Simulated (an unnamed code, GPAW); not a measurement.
# Ballistic transport through an Ir chain with a Sn atom bridging one bond, from relaxation to T(E), part 2 of 4

Aim: the conductance of an Ir chain with a Sn atom bridging one bond after relaxation, and whether geometry, basis or functional moves it most.

GPAW 26.7.0 and the unnamed code; unnamed-code plane waves; relaxation of the junction with the lead ends held (the session's first sound run).

So far. Step 2 (Relaxation): The relaxation lowered the energy of the cell by 0.672 eV.

### Step 3. Plane waves, PBE

Plane waves give the reference curve, free of the bias of atom-centred orbitals.

This step: unnamed-code plane waves; Landauer transmission by layers, zero bias (unnamed code).

input.yaml reads:

```yaml
crystal:
  lattice:
    - [9.0, 0.0, 0.0]
    - [0.0, 9.0, 0.0]
    - [0.0, 0.0, 37.0]
  atoms:
    - { symbol: Ir, position: [0.5, 0.5, 0.0310810811] }
    - { symbol: Ir, position: [0.5, 0.5, 0.0932432432] }
    - { symbol: Ir, position: [0.5, 0.5, 0.1554054054] }
    - { symbol: Ir, position: [0.5, 0.5, 0.2175675676] }
    - { symbol: Ir, position: [0.5, 0.5, 0.2797297297] }
    - { symbol: Ir, position: [0.5, 0.5, 0.3418918919] }
    - { symbol: Ir, position: [0.5594968904, 0.5575074587, 0.4024076698] }
    - { symbol: Ir, position: [0.5092108591, 0.508594634, 0.4650341572] }
    - { symbol: Sn, position: [0.6866881754, 0.6816921993, 0.4999963354] }
    - { symbol: Ir, position: [0.5092027204, 0.5086418958, 0.5349362894] }
    - { symbol: Ir, position: [0.5591775391, 0.5573244312, 0.5975637012] }
    - { symbol: Ir, position: [0.5, 0.5, 0.6581081081] }
    - { symbol: Ir, position: [0.5, 0.5, 0.7202702703] }
    - { symbol: Ir, position: [0.5, 0.5, 0.7824324324] }
    - { symbol: Ir, position: [0.5, 0.5, 0.8445945946] }
    - { symbol: Ir, position: [0.5, 0.5, 0.9067567568] }
    - { symbol: Ir, position: [0.5, 0.5, 0.9689189189] }
kpoints:
  mp_grid: { grid: [1, 1, 2] }
hamiltonian:
  xc: pbe
scf:
  occupations: { method: fermi_dirac, width: 0.1 }
output:
  transmission:
    leads: [[0, 1]]
    e_range: [-2, 2]
    de: 0.025
    kmesh: [1, 1]
    reduced_basis: true
  write_potential: true
  write_density: true
  volumetric_format: npy
  elf: true
```

Command:

```console
dft run input.yaml --threads 4 --pin off --max-ram 8192MiB --backend cpu --events-out ev --progress --plain --runs-dir out
```

Numbers of over 12 decimals in the logs are rounded to 6 here.

What it wrote:

```text
[...]
Crystal: 17 atoms, lattice volume = 2997.000 Å³
Basis set: ecut = 420 eV, 58559 PW (Γ)
Bands: 172, of which v1, the nominal top of the filled ones, is band 143 counted from 1 (142 counted from 0)
Symmetry: 1 space group operations
[...]
k-points: 2
[...]
SCF iter   1: F=—  HF=-196930.665945 eV  |F-HF|=—  |Δ(HF+E_count)|=         —  Δρ=1.12e-2  dr2=3.26e1  ethr=1.77e-3  ⟨swp⟩=8.0  Hψ=1384  notcnv=0  defer=2
[...]
SCF iter  11: F=-196930.437751 eV  HF=-196930.437751 eV  |F-HF|=3.13e-8  |Δ(HF+E_count)|=   8.88e-9  Δρ=1.18e-6  dr2=7.74e-8  ethr=3.50e-11  ⟨swp⟩=13.0  Hψ=861  notcnv=0
SCF 1 converged in 11 iterations: F = -196930.437751 eV  dr2 = 7.74e-8
[...]
transmission: 46 of 276 steps passed
transmission: 92 of 276 steps passed
[...]
transmission: 276 of 276 steps passed
WARN: The output density's exchange-correlation potential varies sharply where the density is thin. Do not read a vacuum level from v_tot or v_xc, or from such a field of the output density. On a cell that repeats whose density bears no net charge and no dipole along the vacuum's axis use v_es (v_loc + v_h of the components); under efield.dipole_correction with no amplitude use v_es + v_field, which holds any externa [...]
SCF converged after 11 iterations
Free energy (F): -196930.437751 eV
[...]
Internal energy: -196928.889882 eV  (E = F + TS)
E sigma→0 (E₀):  -196929.663817 eV
Entropy (-TS):   -1.547869 eV (-91.051 meV/atom)
Fermi energy:    -3.154670 eV
[...]
--- Band table (eV) ---
  k-point 0: bands = [... 139 lower, -3.3267, -3.1840, -3.1787, -3.1672, -3.1291, -3.1177, -3.0755, -3.0057, ... 25 higher]
  k-point 1: bands = [... 139 lower, -3.2680, -3.2182, -3.2148, -3.2094, -3.2044, -3.1133, -3.1104, -3.1057, ... 25 higher]
--- Transmission ---
  basis      : 717 plane waves across, 46 finite elements along
  points     : 1, standing for a mesh of 1 x 1
  filling    : by the input's occupations and mesh, since the crystals that have channels conduct as metals do. If one of these is a semiconductor, that mesh has misplaced its level
  energies   : 161 from -2.000000 to 2.000000 eV about the Fermi level, 0.025000 eV apart; the leads are filled to 0.000000 eV, and channels, transmission and decay are at 0.000000 eV
  crystal 0  : Ir1, at the sites [0, 1], period 2.3000 Å, over 27.60 Å; its Hamiltonian steps by up to 11.9 meV
    offset         : up to 0.0000 Å between an atom of the period and one for which it stands
    filled         : 6.2 meV over the level at which it is neutral
    channels       : 6.000000e0 a spin
    conductance    : 5.5438e14 S/m² at 300 K; may be off by some 0.0 % by where its bands' edges are placed, 0.7 % from the distance to neutral
  junction   : crystal 0 to crystal 0, 0.70 to 35.40 Å
    transmission   : 3.282679e0 a spin
    error estimate : 1.657386e-3 a spin from the reduction of the transverse basis, at the most 6.712407e-3 at -1.375000 eV
    conductance    : 3.0553e14 S/m² at 300 K (3.0483e14 on every other energy)
    error estimate : 0.2 % from the energy spacing and 0.0 % from band edges of the leads and from resonances (wavevectors taken as independent; lower de), 0.1 % from the reduction of the transverse basis, 2.7 % from the steps of its leads' Hamiltonians or their offsets (lay more layers), 0.7 % from the distance to neutral
    resistance     : 1.4692e-3 Ω µm² beyond half of each lead's own
```

The job ended after 2.9 min (4 threads of Arm Neoverse V2, shared host; peak memory 4.7 GiB; 5.6 min of CPU time).

Numbers from this step:

```
lead level                                              : 0 eV from the Fermi level
transmission at the Fermi level (one spin)              : 3.283
open channels of the lead at the Fermi level (one spin) : 6
step of the potential along the lead                    : 11.9 meV
offset of the lead                                      : 0 Å
filling of the lead less its bulk value, in size        : 6.2 meV
conductance                                             : 3.194 G₀
```

One spin. The transmission, zone mean by energy, zero at the Fermi level:

```
energy (eV)  transmission, zone mean
     -2.000                     2.26
     -1.900                     3.16
     -1.825                     3.34
     -1.800                     3.31
     -1.700                     3.08
     -1.600                     2.81
     -1.500                     2.66
     -1.400                     2.74
     -1.300                     3.24
     -1.200                     3.63
     -1.150                     3.69
     -1.100                     3.53
     -1.000                     3.44
     -0.900                     3.95
     -0.800                     4.22
     -0.750                     4.25
     -0.700                     4.23
     -0.600                     4.06
     -0.500                     3.78
     -0.400                     3.56
     -0.300                     3.43
     -0.200                     3.39
     -0.100                     3.36
      0.000                     3.28
      0.100                     2.52
      0.200                     2.17
      0.300                     2.06
      0.400                     2.05
      0.500                     2.06
      0.600                     2.03
      0.700                     1.91
      0.800                     1.69
      0.900                     1.37
      1.000                     1.07
      1.100                     1.14
      1.200                     1.19
      1.300                     1.26
      1.400                     1.35
      1.500                     1.55
      1.600                     1.85
      1.700                     1.12
      1.800                    0.886
      1.900                    0.865
      2.000                    0.861
```

One spin. Open channels, zone mean against energy, zero at the Fermi level:

energy (eV), open channels, zone mean and a bar from the least value:
```
   -2.000       3.00 
   -1.900       4.00 ##########
   -1.800       4.00 ##########
   -1.700       4.00 ##########
   -1.600       4.00 ##########
   -1.500       4.00 ##########
   -1.400       6.00 ##############################
   -1.300       6.00 ##############################
   -1.200       6.00 ##############################
   -1.100       6.00 ##############################
   -1.000       6.00 ##############################
   -0.900       6.00 ##############################
   -0.800       6.00 ##############################
   -0.700       6.00 ##############################
   -0.600       6.00 ##############################
   -0.500       6.00 ##############################
   -0.400       6.00 ##############################
   -0.300       6.00 ##############################
   -0.200       6.00 ##############################
   -0.100       6.00 ##############################
    0.000       6.00 ##############################
    0.100       4.00 ##########
    0.200       4.00 ##########
    0.300       4.00 ##########
    0.400       4.00 ##########
    0.500       4.00 ##########
    0.600       4.00 ##########
    0.700       4.00 ##########
    0.800       4.00 ##########
    0.900       4.00 ##########
    1.000       3.00 
    1.100       3.00 
    1.200       3.00 
    1.300       3.00 
    1.400       3.00 
    1.500       3.00 
    1.600       3.00 
    1.700       3.00 
    1.800       3.00 
    1.900       3.00 
    2.000       3.00
```

Crystal 0, spin -, k parallel (0, 0); distinct values, listed up to 1.5 1/Å. The Im kz of the slowest decaying states by energy, zero at the Fermi level:

```
energy (eV)  decay 1 (Å⁻¹)  decay 2 (Å⁻¹)  decay 3 (Å⁻¹)  decay 4 (Å⁻¹)
     -2.000         0.0438          0.549          0.550           1.33
     -1.800          0.446          0.447           1.31           1.31
     -1.600          0.302          0.302           1.29           1.29
     -1.400           1.27           1.27           1.33           1.44
     -1.200           1.25           1.25           1.31           1.42
     -1.000           1.23           1.23           1.29           1.40
     -0.800           1.21           1.21           1.27           1.39
     -0.600           1.19           1.19           1.25           1.37
     -0.400           1.16           1.16           1.23           1.35
     -0.200           1.14           1.14           1.21           1.33
      0.000           1.12           1.12           1.18           1.31
      0.200          0.244          0.244           1.10           1.10
      0.400          0.367          0.367           1.07           1.07
      0.600          0.450          0.450           1.05           1.05
      0.800          0.514          0.514           1.02           1.02
      1.000         0.0936          0.566          0.566          1.000
      1.200          0.197          0.610          0.610          0.974
      1.400          0.257          0.647          0.647          0.949
      1.600          0.303          0.680          0.922          0.923
      1.800          0.339          0.709          0.896          0.896
      2.000          0.370          0.734          0.869          0.869
```

Crystal 0, spin -, k parallel (0, 0). Table of Re kz of states that move upwards by energy, zero at the Fermi level:

```
energy (eV)  channel 1 (Å⁻¹)  channel 2 (Å⁻¹)  channel 3 (Å⁻¹)  channel 4 (Å⁻¹)  channel 5 (Å⁻¹)  channel 6 (Å⁻¹)
     -2.000           -0.681           -0.681            0.707                -                -                -
     -1.800           -0.648           -0.648            0.258            0.724                -                -
     -1.600           -0.616           -0.616            0.369            0.741                -                -
     -1.400           -0.585           -0.585            0.152            0.153            0.455            0.758
     -1.200           -0.555           -0.555            0.382            0.382            0.527            0.776
     -1.000           -0.525           -0.525            0.528            0.528            0.591            0.795
     -0.800           -0.496           -0.495            0.648            0.652            0.652            0.816
     -0.600           -0.466           -0.466            0.698            0.769            0.769            0.841
     -0.400           -0.438           -0.437            0.742            0.870            0.887            0.887
     -0.200           -0.409           -0.409            0.777            0.907             1.02             1.02
      0.000           -0.380           -0.380            0.806            0.950             1.21             1.21
      0.200           -0.351           -0.351            0.830             1.00                -                -
      0.400           -0.322           -0.322            0.850             1.06                -                -
      0.600           -0.293           -0.293            0.868             1.13                -                -
      0.800           -0.264           -0.263            0.886             1.21                -                -
      1.000           -0.233           -0.233            0.902                -                -                -
      1.200           -0.202           -0.202            0.918                -                -                -
      1.400           -0.170           -0.170            0.934                -                -                -
      1.600           -0.136           -0.136            0.949                -                -                -
      1.800          -0.0985          -0.0983            0.964                -                -                -
      2.000          -0.0511          -0.0507            0.980                -                -                -
```

The electrostatic potential energy of an electron (with the applied field's), less the Fermi level, planar mean oscillates, so the rows of the table below give means over windows of 2.22 Å about each position, cut where the curve ends. Its first 14 maxima inside the range that stand out by 2 % of the span (Å: eV): 2.4: 5.26, 4.6: 5.27, 7.0: 5.25, 9.2: 5.24, 11.5: 5.18, 13.8: 4.99, 16.0: 4.84, 18.5: 3.97, 21.0: 4.84, 23.2: 5.00, 25.5: 5.18, 27.8: 5.24, 30.0: 5.25, 32.4: 5.27. Its first 14 minima: 1.2: 3.44, 3.4: 3.44, 5.8: 3.44, 8.0: 3.42, 10.4: 3.38, 12.7: 3.32, 14.9: 3.17, 17.5: 2.57, 19.5: 2.57, 22.1: 3.17, 24.3: 3.32, 26.6: 3.38, 29.0: 3.42, 31.2: 3.44.

Electrostatic potential energy of an electron (with the applied field's), less the Fermi level, planar mean against z; means over each step:

```
z (Å)  electrostatic potential energy of an electron (with the applied field's), less the Fermi level, planar mean (eV)
 1.11                                                                                                              4.32
 3.33                                                                                                              4.31
 5.55                                                                                                              4.31
 7.77                                                                                                              4.30
 9.99                                                                                                              4.28
12.21                                                                                                              4.22
14.43                                                                                                              4.06
16.65                                                                                                              3.69
18.87                                                                                                              3.18
21.09                                                                                                              3.97
23.31                                                                                                              4.12
25.53                                                                                                              4.30
27.75                                                                                                              4.34
29.97                                                                                                              4.36
32.19                                                                                                              4.37
34.41                                                                                                              4.37
36.63                                                                                                              4.05
```

The valence density, planar mean oscillates, so the rows of the table below give means over windows of 2.22 Å about each position, cut where the curve ends. Its first 14 maxima inside the range that stand out by 2 % of the span (Å: e/Å³): 1.2: 0.179, 3.4: 0.179, 5.8: 0.179, 8.0: 0.178, 10.4: 0.180, 12.6: 0.178, 14.9: 0.178, 17.2: 0.186, 18.5: 0.179, 19.8: 0.186, 22.1: 0.178, 24.4: 0.178, 26.6: 0.180, 29.0: 0.178. Its first 14 minima: 2.4: 0.0282, 4.6: 0.0277, 7.0: 0.0280, 9.2: 0.0278, 11.5: 0.0280, 13.8: 0.0291, 16.0: 0.0270, 17.9: 0.103, 19.1: 0.103, 21.0: 0.0270, 23.2: 0.0290, 25.5: 0.0280, 27.8: 0.0278, 30.0: 0.0280.

The valence density, planar mean by z; means over each step:

```
z (Å)  valence density, planar mean (e/Å³)
 1.11                               0.0935
 3.33                               0.0934
 5.55                               0.0934
 7.77                               0.0932
 9.99                               0.0930
12.21                               0.0929
14.43                               0.0941
16.65                               0.0971
18.87                                0.144
21.09                               0.0882
23.31                               0.0930
25.53                               0.0882
27.75                               0.0882
29.97                               0.0884
32.19                               0.0888
34.41                               0.0893
36.63                                0.116
```

Electrostatic potential energy in the ca plane at fractional y = 0.500, with atoms of Ir within 0.2 Å of it. With pseudopotentials it is smooth inside the atoms' cores, unlike the true potential.

Values in eV, 13 rows by 16 columns, each cell a mean:
```
  3   3   3   2   2   2   2   2   2   2   2   2   2   2   2   3
  3   3   3   2   2   2   2   2   1   1   2   2   2   2   3   3
  3   3   3   2   2   2   2   1   0   1   2   2   2   2   3   3
  2   2   2   2   1   0   2   1   0   0   2   1   0   1   2   2
 -4  -1  -3  -3 -10 -18  -2  -6  -2  -4  -5  -6 -21  -3  -4  -1
-45 -20 -35 -32 -29 -47 -17 -50 -15 -33 -41 -19 -53 -16 -45 -19
-61 -34 -53 -48 -15 -24 -21 -61 -22 -44 -53 -11 -27 -17 -61 -34
-30 -12 -24 -20  -1  -1  -5 -25  -6 -15 -19  -1  -1  -4 -30 -12
 -1   1   0   0   2   2   1   0   1   0   0   2   2   1  -1   0
  2   2   2   2   2   2   2   2   2   2   2   2   2   2   2   2
  3   3   2   2   2   2   2   2   2   2   2   2   2   2   2   2
  3   3   2   2   2   2   2   2   2   2   2   2   2   2   2   3
  3   3   3   2   2   2   2   2   2   2   2   2   2   2   2   3
```
Columns run along c (16.0 Å, from fractional 0.27 to 0.70 of the cell; values clipped at the 3rd and 97th percentile), rows up along a (9.0 Å). Atoms in or near the plane, at fractional coordinates: Ir at (0.28, 0.50), Ir at (0.34, 0.50), Ir at (0.47, 0.51), Ir at (0.53, 0.51), Ir at (0.66, 0.50).

ELF in the ca plane at fractional y = 0.500, with atoms of Ir within 0.2 Å of it. It is the smooth field of the valence electrons, not physical close to the nuclei.

Ten even steps from '0' (0.00) to '9' (0.66), each cell a mean:
```
00000000000000000000000000000000000000000000
00000000000000000000000000000000000000000000
00000000000000000000000000000000000000000000
00000000000000100000000111000000001000000000
00000000000111210000111111110000112110000000
11111111111123321112222222222111233221111111
22222223332334432233444334444322344332333222
33333444444344543345665545665443345434444443
44444545555446754555555555565554477545545455
57745557755569974556874554687554699755567655
89975579985569985569996455999755799755799855
97885598796568875579798446978855688655887965
98985589895555656469997446999745566554898964
79864468974455555447874444688535555554589745
45544445543444444334544444455334444443455444
44444434443222222223443333343322222322344434
33332233332111111112322222232211111111233322
12211112211000000011111111111100000001122111
01100001100000000000000000000000000000011000
00000000000000000000000000000000000000000000
00000000000000000000000000000000000000000000
00000000000000000000000000000000000000000000
00000000000000000000000000000000000000000000
00000000000000000000000000000000000000000000
```
Columns run along c (16.0 Å, from fractional 0.27 to 0.70 of the cell), rows up along a (9.0 Å). Atoms in or near the plane, at fractional coordinates: Ir at (0.28, 0.50), Ir at (0.34, 0.50), Ir at (0.47, 0.51), Ir at (0.53, 0.51), Ir at (0.66, 0.50).

(Continued in part 3 of 4.)

[Logs are printed without paths, hosts, clocks, repeated set-up lines and the standing remarks that a program may print on its own settings, such as how far it seeks lower states.]

[Hosts, paths, dates, database ids (printed as entryN), source tags and the programs' standing remarks are cut or masked in the printed files.]
